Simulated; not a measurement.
# 2H-WSSe bilayer (AA) in a perpendicular field

Aim: how the 2H-WSSe bilayer (AA) screens a field along its normal, and what the field does to its bands. A positive field points along +c.

Method: plane-wave DFT, PBE-D3(BJ), built-in PAW, in the first sound run; inputs show where later runs differ.

Report form: the programs' logs are mostly left out.

### 1. Starting point

The cell holds 6 atoms: 2 Se, 2 W and 2 S. Its edges and angles: a = 3.250 Å, b = 3.250 Å, c = 28.260 Å, α = 90.0°, β = 90.0°, γ = 120.0°. Regions: layer 1: 2H-WSSe, 3 atoms (1 Se, 1 W and 1 S); layer 2: 2H-WSSe, 3 atoms (1 Se, 1 W and 1 S). Vacuum lies along c.

Structure file:

```cif
data_structure
_symmetry_space_group_name_H-M 'P 1'
_symmetry_Int_Tables_number 1
_cell_length_a 3.2500
_cell_length_b 3.2500
_cell_length_c 28.2596
_cell_angle_alpha 90.000
_cell_angle_beta 90.000
_cell_angle_gamma 120.000
_cell_volume 258.50
loop_
_atom_site_label
_atom_site_type_symbol
_atom_site_fract_x
_atom_site_fract_y
_atom_site_fract_z
_atom_site_occupancy
Se1 Se 0.33333 0.66667 0.31848 1
W2 W 0.00000 0.00000 0.38609 1
S3 S 0.33333 0.66667 0.44604 1
Se4 Se 0.33333 0.66667 0.55396 1
W5 W 0.00000 0.00000 0.62158 1
S6 S 0.33333 0.66667 0.68152 1
```

### 2. Relaxation

The starting cell is a guess, so the in-plane lattice and the atoms are relaxed first, with the slab cut off from its images along the normal. The program lengthens the vector along the normal by itself, so c and the volume that it reports differ from the typed ones.

Input file input.yaml:

```yaml
crystal:
  lattice:
    - [3.25, 0.0, 0.0]
    - [-1.625, 2.8145825623, 0.0]
    - [0.0, 0.0, 28.2596256168]
  atoms:
    - { symbol: Se, position: [0.3333333333, 0.6666666667, 0.3184755567] }
    - { symbol: W, position: [0.0, 0.0, 0.3860886228] }
    - { symbol: S, position: [0.3333333333, 0.6666666667, 0.4460360862] }
    - { symbol: Se, position: [0.3333333333, 0.6666666667, 0.5539639138] }
    - { symbol: W, position: [0.0, 0.0, 0.6215769798] }
    - { symbol: S, position: [0.3333333333, 0.6666666667, 0.6815244433] }
  periodic: [true, true, false]
kpoints:
  mp_grid: { grid: [12, 12, 1] }
hamiltonian:
  xc: pbe
  dispersion: d3bj
scf:
  occupations: { method: fermi_dirac, width: 0.05 }
  convergence: { dr2_threshold: 1.0e-09 }
relax:
  f_tol: 0.004
  max_steps: 90
  cell: {}
output:
  write_potential: true
  write_density: true
  volumetric_format: npy
```

Started as:

```sh
dft run input.yaml --threads 4 --pin off --max-ram 6144MiB --backend cpu --events-out ev --progress --plain --runs-dir out
```

Elapsed: 6 min, on 4 threads of Arm Neoverse N1, shared host; peak memory 0.88 GiB; 9.9 min of CPU time.

Step by step:

| step | energy less that of the first step (eV) | largest force component (eV/Å) | volume (Å³) |
| --- | --- | --- | --- |
| 1 | 0.0000 | 3.0541 | 405.41 |
| 2 | -1.1232 | 0.7663 | 399.89 |
| 3 | -1.1398 | 0.2754 | 398.59 |
| 4 | -1.1500 | 0.0265 | 397.90 |
| 5 | -1.1503 | 0.0117 | 397.62 |
| 6 | -1.1503 | 0.0020 | 397.60 |
| 7* | -1.1500 | 0.0020 | 397.60 |

Relaxation steps marked * repeat the geometry before them on a plane-wave basis chosen anew for their cell, so energy and pressure can jump there.

Forces are held to the 6 operations that the run works with; a distortion that breaks them can't arise in this run.

| cell as run | before | after | change |
| --- | --- | --- | --- |
| a (Å) | 3.250 | 3.219 | -1.0 % |
| b (Å) | 3.250 | 3.219 | -1.0 % |

The atoms that moved most (Å, along periodic axes as changes of fractional coordinates times the final cell, across vacuum about the mean position):

| atom | dx | dy | dz | length |
| --- | --- | --- | --- | --- |
| Se4 | 0.000 | 0.000 | 0.269 | 0.269 |
| S3 | 0.000 | 0.000 | -0.256 | 0.256 |
| W2 | 0.000 | 0.000 | -0.103 | 0.103 |
| Se1 | 0.000 | 0.000 | 0.088 | 0.088 |
| W5 | 0.000 | 0.000 | 0.076 | 0.076 |
| S6 | 0.000 | 0.000 | -0.074 | 0.074 |

Final coordinates:

```xyz
6
Lattice="3.2186 0.0000 0.0000 -1.6093 2.7873 0.0000 0.0000 0.0000 44.3193" Properties=species:S:1:pos:R:3
Se    0.0000    1.8582    9.0884
W     0.0000    0.0000   10.8076
S     0.0000    1.8582   12.3487
Se    0.0000    1.8582   15.9235
W     0.0000    0.0000   17.6419
S     0.0000    1.8582   19.1853
```

The lattice constant a goes from 3.250 to 3.219 Å.

### 3. Single point, field 0

A sawtooth potential applies the field, turning back in the middle of the vacuum. With the dipole correction the typed value is the field outside the slab. The induced dipole is small, so the SCF threshold is tight.

The cell differs from the one that the last finished run ended in (c 44.319 → 28.097 Å).

Input file input.yaml:

```yaml
crystal:
  lattice:
    - [3.2185527548, 0.0, 0.0]
    - [-1.6092763774, 2.7873484491, 0.0]
    - [0.0, 0.0, 28.0968473508]
  atoms:
    - { symbol: Se, position: [0.3333333333, 0.6666666667, 0.3203206355] }
    - { symbol: W, position: [0.0, 0.0, 0.3815082174] }
    - { symbol: S, position: [0.3333333333, 0.6666666667, 0.4363588531] }
    - { symbol: Se, position: [0.3333333333, 0.6666666667, 0.5635899933] }
    - { symbol: W, position: [0.0, 0.0, 0.6247500255] }
    - { symbol: S, position: [0.3333333333, 0.6666666667, 0.6796793645] }
kpoints:
  mp_grid: { grid: [18, 18, 1] }
  band_path:
    path: [[0, 0, 0], [0.5, 0, 0], [0.33333333, 0.33333333, 0], [0, 0, 0]]
    npoints: 16
hamiltonian:
  xc: pbe
  dispersion: d3bj
scf:
  occupations: { method: fermi_dirac, width: 0.02585 }
  convergence: { dr2_threshold: 1.0e-10 }
efield:
  axis: 3
  dipole_correction: true
  ramp_position: 0.97
  ramp_width: 0.06
  amplitude: 0
output:
  dos: { projected: true, e_range: [-6, 5] }
  bader: true
  write_potential: true
  write_density: true
  volumetric_format: npy
  elf: true
```

The job ended after 1.9 min (4 threads; peak memory 0.83 GiB; 4 min of CPU time).

This step gave:

* gap on the k-mesh: 1.093 eV
* dipole along the normal: -0.07033 e·Å
* gap along the path: 1.093 eV
* smallest direct gap along the path: 1.144 eV
* step between the vacuum levels: 1.419 eV
* ionisation energy, upper face: 5.768 eV
* electron affinity, upper face: 4.674 eV
* ionisation energy, lower face: 4.349 eV
* gap, the smaller of path and mesh: 1.093 eV

Running mean over a fixed 2.8 Å (it still follows the layers) of the planar mean; the ramp of the sawtooth is left out. The electron's electrostatic potential energy less the Fermi level by z:

| z (Å) | electron's electrostatic potential energy less the Fermi level (eV) |
| --- | --- |
| 3.5 | 3.82 |
| 4.0 | 3.82 |
| 4.5 | 3.82 |
| 5.0 | 3.81 |
| 5.5 | 3.80 |
| 6.0 | 3.76 |
| 6.5 | 3.57 |
| 7.0 | 2.72 |
| 7.5 | 1.05 |
| 8.0 | -0.813 |
| 8.5 | -2.72 |
| 9.0 | -5.35 |
| 9.5 | -8.81 |
| 10.0 | -10.7 |
| 10.5 | -11.1 |
| 11.0 | -11.5 |
| 11.5 | -11.2 |
| 12.0 | -8.35 |
| 12.5 | -4.60 |
| 13.0 | -1.98 |
| 13.5 | 0.0472 |
| 14.0 | 1.14 |
| 14.5 | 0.702 |
| 15.0 | -0.870 |
| 15.5 | -2.79 |
| 16.0 | -5.83 |
| 16.5 | -9.02 |
| 17.0 | -10.2 |
| 17.5 | -10.6 |
| 18.0 | -10.9 |
| 18.5 | -9.81 |
| 19.0 | -6.36 |
| 19.5 | -2.83 |
| 20.0 | -0.411 |
| 20.5 | 1.99 |
| 21.0 | 4.10 |
| 21.5 | 5.00 |
| 22.0 | 5.19 |
| 22.5 | 5.22 |
| 23.0 | 5.23 |
| 23.5 | 5.24 |
| 24.0 | 5.24 |
| 24.5 | 5.24 |
| 25.0 | 5.24 |

The density of states has structure finer than the step of the table below, so its rows give means over 0.25 eV, whole bins alone (the curve runs from -6 to 2.35 eV). Peaks (eV: height): -5.040: 8.88, -4.790: 11.2, -4.570: 8.90, 1.440: 9.30, 2.110: 8.77, 2.220: 8.89, 2.300: 9.37.

Density of states against energy, zero at the Fermi level of the run, which the smearing sets inside the gap; means over each step:

energy (eV), density of states (states/eV a cell) and a bar:
```
    -5.75        4.3 ###################
    -5.50        4.8 #####################
    -5.25        2.6 ###########
    -5.00        3.2 ##############
    -4.75        6.8 ##############################
    -4.50        5.8 #########################
    -4.25        3.3 ###############
    -4.00        4.9 #####################
    -3.75        5.7 #########################
    -3.50        4.5 ####################
    -3.25        4.9 #####################
    -3.00        4.9 ######################
    -2.75        5.1 ######################
    -2.50        5.8 ##########################
    -2.25        4.3 ###################
    -2.00        4.6 ####################
    -1.75        4.3 ###################
    -1.50        2.9 #############
    -1.25        4.0 ##################
    -1.00        2.1 #########
    -0.75        1.3 ######
    -0.50        0.2 #
    -0.25        0.0 
     0.00        0.0 
     0.25        0.0 
     0.50        0.3 #
     0.75        2.6 ############
     1.00        2.5 ###########
     1.25        3.6 ################
     1.50        6.8 ##############################
     1.75        5.9 ##########################
     2.00        6.9 ##############################
```

Projected DOS per atom over height of the atomic layer and energy from the Fermi level. Layers: Se W S Se W S from below.

Ten even steps from '_' (0.00 states/eV) to '@' (2.83 states/eV), each cell a mean:
```
..==..::@@::
..%%::..++..
::@@::..--__
..++________
..--________
____________
____________
____________
________--..
__..__..++::
..==........
..==..==--::
::::..==::--
==--..::..::
==::--..--::
--::--..--::
..::::----==
::----......
----==----==
......::..::
----==......
::..::------
```
Columns: height of the atomic layer (Å) from 9 to 19.1 (not evenly spaced); rows upwards: energy from the Fermi level (eV) from -5.96 to 2.32.

The electronic bands at the labelled points (eV, zero at the Fermi level of the run, which the smearing sets inside the gap):

| point | band 33 | band 34 | band 35 | band 36 | band 37 | band 38 | band 39 | band 40 |
| --- | --- | --- | --- | --- | --- | --- | --- | --- |
| Γ | -1.74 | -1.74 | -1.28 | -0.59 | 1.77 | 1.77 | 2.01 | 2.01 |
| halfway | -2.35 | -2.07 | -1.92 | -1.37 | 0.81 | 1.34 | 1.48 | 2.02 |
| M | -2.16 | -2.10 | -1.48 | -1.44 | 1.54 | 1.82 | 2.22 | 2.42 |
| halfway | -3.21 | -2.67 | -1.57 | -0.89 | 1.22 | 1.89 | 2.12 | 2.38 |
| K | -3.62 | -2.85 | -1.21 | -0.53 | 0.61 | 1.30 | 1.80 | 2.55 |
| halfway | -2.58 | -2.08 | -1.77 | -1.24 | 0.56 | 1.24 | 1.43 | 1.80 |
| Γ | -1.74 | -1.74 | -1.28 | -0.59 | 1.77 | 1.77 | 2.01 | 2.01 |

Electrostatic potential energy in the ca plane at fractional y = 0.667, with atoms of Se and S within 0.2 Å of it. With pseudopotentials it is smooth inside the atoms' cores, unlike the true potential.

Ten even steps from '0' (-25 eV) to '9' (8 eV), each cell a mean:
```
99999999999999999998887533578899999999888742
99999999999999999998887523578999999999888742
99999999999999999976667655677789999997667765
99999999999999999732225777741137999973223677
99999999999999999535533788600004899853553478
99999999999999998535633788600004899843663378
99999999999999999732325777730026999963332577
99999999999999999875467655676678999987556765
```
Columns run along c (16.0 Å, from fractional 0.07 to 0.64 of the cell; values clipped at the 3rd and 97th percentile), rows up along a (3.2 Å). Atoms in or near the plane, at fractional coordinates: Se at (0.32, 0.33), S at (0.44, 0.33), Se at (0.56, 0.33).

Valence density in the ca plane at fractional y = 0.667, with atoms of Se and S within 0.2 Å of it. It is the smooth field of the valence electrons, not physical close to the nuclei.

Ten steps, logarithmic in the rise over the least value, from '0' (0 e/Å³) to '9' (25 e/Å³), each cell a mean:
```
00000000000000000001111232211100000000111123
00000000000000000001111232211100000000111123
00000000000000000012222222222211000011222222
00000000000000000135532111233332000013553211
00000000000000001258963211233232100125996311
00000000000000001259973211232233100126996311
00000000000000000235642111233332100123664211
00000000000000000112222222222211000011222222
```
Columns run along c (16.0 Å, from fractional 0.07 to 0.64 of the cell), rows up along a (3.2 Å). Atoms in or near the plane, at fractional coordinates: Se at (0.32, 0.33), S at (0.44, 0.33), Se at (0.56, 0.33).

ELF in the ca plane at fractional y = 0.667, with atoms of Se and S within 0.2 Å of it. It is the smooth field of the valence electrons, not physical close to the nuclei.

Values, 5 rows by 16 columns, each cell a mean:
```
0.00 0.00 0.00 0.00 0.00 0.02 0.15 0.30 0.22 0.24 0.26 0.10 0.02 0.18 0.30 0.24
0.00 0.00 0.00 0.00 0.01 0.16 0.51 0.60 0.30 0.29 0.61 0.42 0.09 0.53 0.58 0.27
0.00 0.00 0.00 0.00 0.06 0.56 0.84 0.57 0.46 0.48 0.59 0.84 0.28 0.80 0.58 0.38
0.00 0.00 0.00 0.00 0.08 0.62 0.84 0.41 0.45 0.48 0.37 0.87 0.31 0.77 0.44 0.38
0.00 0.00 0.00 0.00 0.02 0.32 0.73 0.71 0.39 0.38 0.76 0.65 0.17 0.73 0.70 0.33
```
Columns run along c (16.0 Å, from fractional 0.07 to 0.64 of the cell), rows up along a (3.2 Å). Atoms in or near the plane, at fractional coordinates: Se at (0.32, 0.33), S at (0.44, 0.33), Se at (0.56, 0.33).

The gap is 1.09 eV, with the valence edge 5.77 eV and the conduction edge 4.67 eV under the upper vacuum level. Spin-orbit coupling, left out in this run, matters for the bands of elements this heavy.

### 4. Single point, field 0.05 V/Å

Changes to input.yaml since step 3:

```diff
@@ -28,6 +28,4 @@
   ramp_width: 0.06
-  amplitude: 0
+  amplitude: 0.05
 output:
-  dos: { projected: true, e_range: [-6, 5] }
-  bader: true
   write_potential: true
@@ -35,2 +33 @@
   volumetric_format: npy
-  elf: true
```

Wall time 84 s (4 threads); peak memory 0.81 GiB; 2.9 min of CPU time.

The dipole is -0.0435 e·Å, 0.0268 e·Å from its value without field, and the gap 1.026 eV.

### 5. Single point, field -0.05 V/Å

Changes to input.yaml since step 4:

```diff
@@ -28,3 +28,3 @@
   ramp_width: 0.06
-  amplitude: 0.05
+  amplitude: -0.05
 output:
```

Wall time 78 s (4 threads); peak memory 0.81 GiB; 2.8 min of CPU time.

The dipole is -0.0971 e·Å, -0.0268 e·Å from its value without field, and the gap 1.160 eV.

### 6. Atoms held, field 0.1 V/Å

Changes to input.yaml since step 5:

```diff
@@ -28,3 +28,3 @@
   ramp_width: 0.06
-  amplitude: -0.05
+  amplitude: 0.1
 output:
```

Elapsed: 90 s, on 4 threads; peak memory 0.82 GiB.

The dipole is -0.0167 e·Å, 0.0537 e·Å from its value without field, and the gap 0.958 eV.

### 7. Atoms held, field 0.2 V/Å

Changes to input.yaml since step 6:

```diff
@@ -28,3 +28,3 @@
   ramp_width: 0.06
-  amplitude: 0.1
+  amplitude: 0.2
 output:
```

Elapsed: 87 s, on 4 threads; peak memory 0.81 GiB; 3 min of CPU time.

The dipole is 0.0371 e·Å, 0.107 e·Å from its value without field, and the gap 0.823 eV.

### 8. Atoms held, field 0.3 V/Å

Changes to input.yaml since step 7:

```diff
@@ -28,4 +28,6 @@
   ramp_width: 0.06
-  amplitude: 0.2
+  amplitude: 0.3
 output:
+  dos: { projected: true, e_range: [-6, 5] }
+  bader: true
   write_potential: true
@@ -33 +35,2 @@
   volumetric_format: npy
+  elf: true
```

The job ended after 1.9 min (4 threads; peak memory 0.82 GiB).

The dipole is 0.0910 e·Å, 0.161 e·Å from its value without field, and the gap 0.688 eV.

### 9. Response, atoms held

This step: plane-wave DFT, PBE-D3(BJ), built-in PAW; response to a field along the normal, atoms held.

The dipoles give the slope, and the difference of two potentials shows where the field is screened.

Numbers from this step:

- equivalent conductor thickness p/(ε₀AE): 10.82 Å
- distance between the outer atoms: 10.10 Å

The dipole of the cell by applied field:

| applied field (V/Å) | dipole of the cell (e·Å) |
| --- | --- |
| -0.050 | -0.0971 |
| 0.000 | -0.0703 |
| 0.050 | -0.0435 |
| 0.100 | -0.0167 |
| 0.200 | 0.0371 |
| 0.300 | 0.0910 |

Local field over the applied field, running mean. From the potentials at -0.05 and 0.05 V/Å; running mean over 2.5 Å. Local field over applied field against z:

z (Å), local field over applied field and a bar:
```
      4.5      0.998 ##############################
      5.0      0.995 ##############################
      5.5      0.985 ##############################
      6.0      0.960 #############################
      6.5      0.899 ###########################
      7.0      0.782 #######################
      7.5      0.620 ##################
      8.0      0.444 #############
      8.5      0.271 #######
      9.0      0.138 ###
      9.5      0.070 #
     10.0      0.045 
     10.5      0.036 
     11.0      0.045 
     11.5      0.065 #
     12.0      0.110 ##
     12.5      0.209 #####
     13.0      0.330 #########
     13.5      0.422 ############
     14.0      0.452 #############
     14.5      0.416 ############
     15.0      0.317 #########
     15.5      0.191 #####
     16.0      0.096 ##
     16.5      0.055 #
     17.0      0.041 
     17.5      0.038 
     18.0      0.054 #
     18.5      0.084 #
     19.0      0.156 ####
     19.5      0.291 ########
     20.0      0.462 #############
     20.5      0.637 ###################
     21.0      0.796 ########################
     21.5      0.909 ###########################
     22.0      0.965 #############################
     22.5      0.987 ##############################
     23.0      0.996 ##############################
     23.5      0.999 ##############################
```

Electrons, planar mean, per unit field. Induced electron density against z:

| z (Å) | induced electron density (e/Å³ per V/Å) |
| --- | --- |
| 4.5 | 7.1e-6 |
| 5.0 | 2.2e-5 |
| 5.5 | 6.6e-5 |
| 6.0 | 1.9e-4 |
| 6.5 | 5.1e-4 |
| 7.0 | 0.00127 |
| 7.5 | 0.00270 |
| 8.0 | 0.00354 |
| 8.5 | 0.00152 |
| 9.0 | 8.3e-4 |
| 9.5 | 4.9e-4 |
| 10.0 | -8.2e-4 |
| 10.5 | -1.4e-5 |
| 11.0 | 4.2e-4 |
| 11.5 | 7.5e-5 |
| 12.0 | -7.9e-4 |
| 12.5 | -8.4e-4 |
| 13.0 | -0.00294 |
| 13.5 | -0.00220 |
| 14.0 | 1.4e-4 |
| 14.5 | 0.00236 |
| 15.0 | 0.00276 |
| 15.5 | 9.0e-4 |
| 16.0 | 6.4e-4 |
| 16.5 | 6.3e-5 |
| 17.0 | -6.8e-4 |
| 17.5 | 8.7e-5 |
| 18.0 | 3.5e-4 |
| 18.5 | -9.2e-5 |
| 19.0 | -9.9e-4 |
| 19.5 | -0.00159 |
| 20.0 | -0.00358 |
| 20.5 | -0.00261 |
| 21.0 | -0.00117 |
| 21.5 | -4.5e-4 |
| 22.0 | -1.6e-4 |
| 22.5 | -5.5e-5 |
| 23.0 | -1.8e-5 |
| 23.5 | -5.9e-6 |

The smaller of the gaps on the path and on the k-mesh, counted as 0 under 0.03 eV. The gap by applied field:

| applied field (V/Å) | gap (eV) |
| --- | --- |
| -0.050 | 1.16 |
| 0.000 | 1.09 |
| 0.050 | 1.03 |
| 0.100 | 0.958 |
| 0.200 | 0.823 |
| 0.300 | 0.688 |

By hand: between -0.05 and 0.05 V/Å the dipole changes by 0.05362 e·Å, a slope of 0.5362 e·Å²/V. A perfect conductor of thickness t has p = ε₀AEt, so t = 180.95 × 0.5362 / 8.971 = 10.82 Å (e/ε₀ = 180.95 V·Å, A in Å²).

The induced dipole is that of a conductor 10.82 Å thick.

### 10. With spin-orbit coupling, k-mesh 12×12×1

This step: plane-wave DFT, PBE, fully relativistic PAW with spin-orbit coupling.

Heavy atoms split their bands by spin-orbit coupling, so this run uses fully relativistic files and two-component states.

Changes to input.yaml since step 8:

```diff
@@ -13,3 +13,3 @@
 kpoints:
-  mp_grid: { grid: [18, 18, 1] }
+  mp_grid: { grid: [12, 12, 1] }
   band_path:
@@ -19,6 +19,9 @@
   xc: pbe
-  dispersion: d3bj
+  pseudopotentials: { kind: paw_fr }
+magnetization:
+  noncollinear: true
+  spin_orbit: true
 scf:
   occupations: { method: fermi_dirac, width: 0.02585 }
-  convergence: { dr2_threshold: 1.0e-10 }
+  convergence: { dr2_threshold: 1.0e-09 }
 efield:
@@ -28,6 +31,4 @@
   ramp_width: 0.06
-  amplitude: 0.3
+  amplitude: 0
 output:
-  dos: { projected: true, e_range: [-6, 5] }
-  bader: true
   write_potential: true
@@ -35,2 +36 @@
   volumetric_format: npy
-  elf: true
```

Elapsed: 4.9 min, on 4 threads; peak memory 2.3 GiB.

This step gave:

* dipole along the normal: -0.07063 e·Å
* gap along the path: 0.7655 eV
* smallest direct gap along the path: 0.8726 eV
* step between the vacuum levels: 1.425 eV
* ionisation energy, upper face: 5.542 eV
* electron affinity, upper face: 4.776 eV
* ionisation energy, lower face: 4.117 eV
* gap, the smaller of path and mesh: 0.7655 eV

The electronic bands at the labelled points (eV, zero at the Fermi level of the run, which the smearing sets inside the gap):

| point | band 69 | band 70 | band 71 | band 72 | band 73 | band 74 | band 75 | band 76 |
| --- | --- | --- | --- | --- | --- | --- | --- | --- |
| Γ | -1.31 | -1.31 | -0.60 | -0.60 | 1.62 | 1.62 | 1.71 | 1.71 |
| halfway | -1.96 | -1.94 | -1.41 | -1.39 | 0.64 | 0.81 | 1.27 | 1.29 |
| M | -1.67 | -1.67 | -1.37 | -1.37 | 1.38 | 1.38 | 1.81 | 1.81 |
| halfway | -1.80 | -1.46 | -1.12 | -0.77 | 1.04 | 1.23 | 1.72 | 1.80 |
| K | -1.48 | -1.05 | -0.80 | -0.37 | 0.50 | 0.54 | 1.19 | 1.23 |
| halfway | -1.86 | -1.76 | -1.40 | -1.17 | 0.40 | 0.58 | 1.10 | 1.22 |
| Γ | -1.31 | -1.31 | -0.60 | -0.60 | 1.62 | 1.62 | 1.71 | 1.71 |

The gap is 0.77 eV, with the valence edge 5.54 eV and the conduction edge 4.78 eV under the upper vacuum level.

(Part 1 of 2 ends here.)

[Logs are printed without paths, hosts, clocks, repeated set-up lines and the standing remarks that a program may print on its own settings, such as how far it seeks lower states.]

[Hosts, paths, dates, database ids (printed as entryN), source tags and the programs' standing remarks are cut or masked in the printed files.]

[Maps of the electrostatic potential energy from the program leave out the sawtooth potential of an applied field or a dipole correction, so their vacuum need not be flat; planar profiles and work functions include it.]

[The density of states shown here was stored with 400 of the rows of the run's finer table, so its peaks can read low, often by over a quarter, or be missed, and its means over a window can be off by a tenth or more.]
